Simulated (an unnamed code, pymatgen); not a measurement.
# SbP: calculated diffraction lines

```cif
data_sample
_cell_length_a 3.92478
_cell_length_b 3.92478
_cell_length_c 10.08230
_cell_angle_alpha 90.0000
_cell_angle_beta 90.0000
_cell_angle_gamma 120.0000
_space_group_name_H-M_alt 'R3m'
_space_group_IT_number 160
loop_
_space_group_symop_operation_xyz
  'x,y,z'
  '-y,x-y,z'
  '-x+y,-x,z'
  '-y,-x,z'
  '-x+y,y,z'
  'x,x-y,z'
  'x+666667/1000000,y+333333/1000000,z+333333/1000000'
  '-y+666667/1000000,x-y+333333/1000000,z+333333/1000000'
  '-x+y+666667/1000000,-x+333333/1000000,z+333333/1000000'
  '-y+666667/1000000,-x+333333/1000000,z+333333/1000000'
  '-x+y+666667/1000000,y+333333/1000000,z+333333/1000000'
  'x+666667/1000000,x-y+333333/1000000,z+333333/1000000'
  'x+333333/1000000,y+666667/1000000,z+666667/1000000'
  '-y+333333/1000000,x-y+666667/1000000,z+666667/1000000'
  '-x+y+333333/1000000,-x+666667/1000000,z+666667/1000000'
  '-y+333333/1000000,-x+666667/1000000,z+666667/1000000'
  '-x+y+333333/1000000,y+666667/1000000,z+666667/1000000'
  'x+333333/1000000,x-y+666667/1000000,z+666667/1000000'
loop_
_atom_site_label
_atom_site_type_symbol
_atom_site_fract_x
_atom_site_fract_y
_atom_site_fract_z
_atom_site_occupancy
  Sb1 Sb 0.666667 0.333333 0.09575 1
  P1 P 0.000000 0.000000 0.23032 1
```

A made-up structure: cell and coordinates come from a PBEsol relaxation of a made-up starting structure.

Predict the lines for Mo Kα1 X-rays, λ = 0.7093 Å, 1° to 40° (lines of intensity 1 or more), with no thermal factor.

```
2θ (°)   d (Å)      I  hkl
12.115  3.3608   21.4  003
12.643  3.2209   50.5  101
14.459  2.8182  100.0  012
20.177  2.0246   37.5  104
20.824  1.9624   38.0  110
23.600  1.7342   13.7  015
24.160  1.6946   21.1  113
24.368  1.6804    6.4  006
24.435  1.6758    9.0  021
25.444  1.6104   20.6  202
29.154  1.4091   12.6  024
31.022  1.3262    7.3  107
31.675  1.2995    5.6  205
32.265  1.2764   16.2  116
32.317  1.2744    7.6  211
33.104  1.2449   18.3  122
34.930  1.1817    5.3  018
36.100  1.1446   12.8  214
36.483  1.1330    6.9  300
36.912  1.1203    1.7  009
37.660  1.0988    3.9  027
38.213  1.0835    6.0  125
38.578  1.0736    4.8  303
```

The strongest lines are 012 at 14.46°, 101 at 12.64° and 110 at 20.82°. Calculated with pymatgen: kinematic powder X-ray diffraction, neutral independent atoms without anomalous dispersion, Lorentz-polarisation factor of an unpolarised beam without monochromator. In this Laue class inequivalent planes fall at the same angle; a line is named by one strong member, which may differ between radiations.

Intensity goes as |F|² × multiplicity × Lorentz-polarisation factor, with F = Σ f exp(−B s²) × Σ exp 2πi(hx + ky + lz) over the elements, s = sin θ/λ (f in electrons):

| hkl | s (Å⁻¹) | Sb: f·T × phase sum | P: f·T × phase sum | abs F | m | LP | I |
| --- | --- | --- | --- | --- | --- | --- | --- |
| 012 | 0.177 | 42.35 × (-2.96-0.47i) | 10.88 × (-2.91+0.73i) | 157.6 | 6 | 123.3 | 100.0 |
| 003 | 0.149 | 44.14 × (-0.70+2.92i) | 11.67 × (-1.09-2.80i) | 105.5 | 2 | 176.6 | 21.4 |
| 021 | 0.298 | 35.49 × (0.23-2.99i) | 8.60 × (0.37+2.98i) | 81.4 | 6 | 41.8 | 9.0 |

For 012, |F| is 99 % of what all atoms in phase would give; for 021 it is 62 %.

Predict the lines for neutrons of λ = 1.909 Å, 5° to 115° (lines of intensity 0.1 or more), with isotropic B of 0.86 Å² (Sb) and 1.34 Å² (P).

| 2θ (°) | d (Å) | I | hkl |
| --- | --- | --- | --- |
| 33.000 | 3.3608 | 4.5 | 003 |
| 34.477 | 3.2209 | 1.7 | 101 |
| 39.594 | 2.8182 | 100.0 | 012 |
| 56.256 | 2.0246 | 45.5 | 104 |
| 58.208 | 1.9624 | 50.6 | 110 |
| 66.787 | 1.7342 | 9.4 | 015 |
| 68.561 | 1.6946 | 7.0 | 113 |
| 69.225 | 1.6804 | 8.4 | 006 |
| 69.440 | 1.6758 | 0.5 | 021 |
| 72.698 | 1.6104 | 33.1 | 202 |
| 85.278 | 1.4091 | 23.0 | 024 |
| 92.066 | 1.3262 | 10.4 | 107 |
| 94.532 | 1.2995 | 5.7 | 205 |
| 96.804 | 1.2764 | 31.5 | 116 |
| 97.006 | 1.2744 | 0.8 | 211 |
| 100.122 | 1.2449 | 43.2 | 122 |
| 107.754 | 1.1817 | 10.2 | 018 |
| 113.007 | 1.1446 | 35.1 | 214 |
| 114.802 | 1.1330 | 20.6 | 300 |

The strongest lines are 012 at 39.59°, 110 at 58.21° and 104 at 56.26°. These are simulated lines (pymatgen; kinematic powder neutron diffraction, constant wavelength, bound coherent scattering lengths of natural elements, Lorentz factor 1/(sin² θ cos θ), nuclear scattering alone). In this Laue class inequivalent planes fall at the same angle; a line is named by one strong member, which may differ between radiations.

Intensity goes as |F|² × multiplicity × Lorentz factor, with F = Σ b exp(−B s²) × Σ exp 2πi(hx + ky + lz) over the elements, s = sin θ/λ (b in fm):

| hkl | s (Å⁻¹) | Sb: b·T × phase sum | P: b·T × phase sum | abs F | m | L | I |
| --- | --- | --- | --- | --- | --- | --- | --- |
| 012 | 0.177 | 5.42 × (-2.96-0.47i) | 4.92 × (-2.91+0.73i) | 30.4 | 6 | 9.3 | 100.0 |
| 024 | 0.355 | 5.00 × (2.86+0.92i) | 4.33 × (2.64-1.42i) | 25.8 | 6 | 3.0 | 23.0 |
| 003 | 0.149 | 5.46 × (-0.70+2.92i) | 4.98 × (-1.09-2.80i) | 9.4 | 2 | 12.9 | 4.5 |

For 012, |F| is 98 % of what all atoms in phase would give; for 003 it is 30 %.

Scattering powers: Sb Z = 51, b = 5.57 fm and P Z = 15, b = 5.13 fm.

Wall times of the underlying runs (SbP), all on 4 threads of Arm Neoverse V1, shared host:

| program | run | level | atoms | k-mesh | cutoff | wall time |
| --- | --- | --- | --- | --- | --- | --- |
| pymatgen | X-ray powder pattern | – | – | – | – | 1.4 s |
| pymatgen | neutron powder pattern | – | – | – | – | 1.3 s |
| unnamed code | cell relaxation | PBEsol | 2 | 8×8×8 | 420 eV | 7.2 s |

[Logs are printed without paths, hosts, clocks, repeated set-up lines and the standing remarks that a program may print on its own settings, such as how far it seeks lower states.]

[A formula made up here can match a known compound.]
